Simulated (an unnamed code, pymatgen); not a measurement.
**Simulating diffraction from LiTlF4**

Aim: the powder lines of LiTlF4, from the structure by a short script. A made-up structure: cell and coordinates come from a PBE relaxation of a made-up starting structure.

Library: pymatgen 2026.9.24; kinematic powder neutron diffraction, constant wavelength, bound coherent scattering lengths of natural elements, Lorentz factor 1/(sin² θ cos θ), nuclear scattering alone.

## Run 1: neutrons of λ = 1.1545 Å

File run.py:

```python
from pymatgen.analysis.diffraction.neutron import NDCalculator
from pymatgen.core import Lattice, Structure

s = Structure.from_spacegroup(
    "C2/m", Lattice.from_parameters(6.80226, 6.84894, 3.53807, 90, 90.04824, 90),
    ["Tl", "F", "F", "Li"],
    [[0.5, 0, 0.5],
     [0.29059, 0, 0.99981],
     [0.5, 0.30763, 0.5],
     [0, 0, 0]], tol=1e-3)
print(s.composition.formula, "|", len(s), "sites | density %.3f g/cm^3" % s.density)
calc = NDCalculator(wavelength=1.1545)
pat = calc.get_pattern(s, two_theta_range=(1, 50))
rows = sorted(zip(pat.y, pat.x, pat.d_hkls, pat.hkls), key=lambda r: -r[0])[:25]
print("the strongest lines\n     I   2theta       d  hkl")
for i, tt, d, hkls in rows:
    print("%6.1f %8.3f %7.4f  " % (i, tt, d) + " ".join("(" + " ".join(map(str, h["hkl"])) + ")x%d" % h["multiplicity"] for h in hkls))
```

```console
$ python run.py
```

```text
Li2 Tl2 F8 | 12 sites | density 5.789 g/cm^3
the strongest lines
     I   2theta       d  hkl
 100.0   27.222  2.4530  (2 0 -1)x2
  99.9   27.245  2.4509  (2 0 1)x2
  85.8   30.937  2.1643  (1 3 0)x4
  67.8   13.739  4.8263  (1 1 0)x4
  45.9   38.090  1.7690  (0 0 2)x2
  45.5   46.417  1.4648  (3 3 -1)x4
  45.4   46.439  1.4642  (3 3 1)x4
  36.6   49.844  1.3699  (1 3 -2)x4
  36.4   49.858  1.3695  (1 3 2)x4
  33.1   48.567  1.4036  (2 4 1)x4
  33.1   48.553  1.4040  (2 4 -1)x4
  28.4   39.686  1.7006  (4 0 0)x2
  25.1   27.680  2.4132  (2 2 0)x4
  23.0   18.780  3.5381  (0 0 1)x2
  22.5   36.443  1.8461  (1 3 1)x4
  22.5   36.434  1.8465  (1 3 -1)x4
  19.3   33.672  1.9931  (2 2 1)x4
  19.3   33.652  1.9942  (2 2 -1)x4
  19.0   39.405  1.7122  (0 4 0)x2
  17.9   19.409  3.4245  (0 2 0)x2
  16.4   27.135  2.4606  (0 2 1)x4
  14.6   42.055  1.6088  (3 3 0)x4
  13.0   36.576  1.8396  (3 1 -1)x4
  13.0   36.603  1.8383  (3 1 1)x4
  12.9   19.543  3.4011  (2 0 0)x2
```

Time and hardware: 1.2 s on 4 threads of Arm Neoverse V2, on a shared host, peak memory 0.17 GiB.

25 lines are printed; the strongest is 2 0 -1 at 27.22° (d = 2.453 Å).

**Reading.** The cell of run 1 is monoclinic, C2/m. All indices obey h+k=2n, so the lattice is C-centred (C). The space group sets no further condition on zones or rows. Absences alone leave C2, Cm and C2/m; intensities must choose among them.

[Logs are printed without paths, hosts, clocks, repeated set-up lines and the standing remarks that a program may print on its own settings, such as how far it seeks lower states.]

[A formula made up here can match a known compound.]
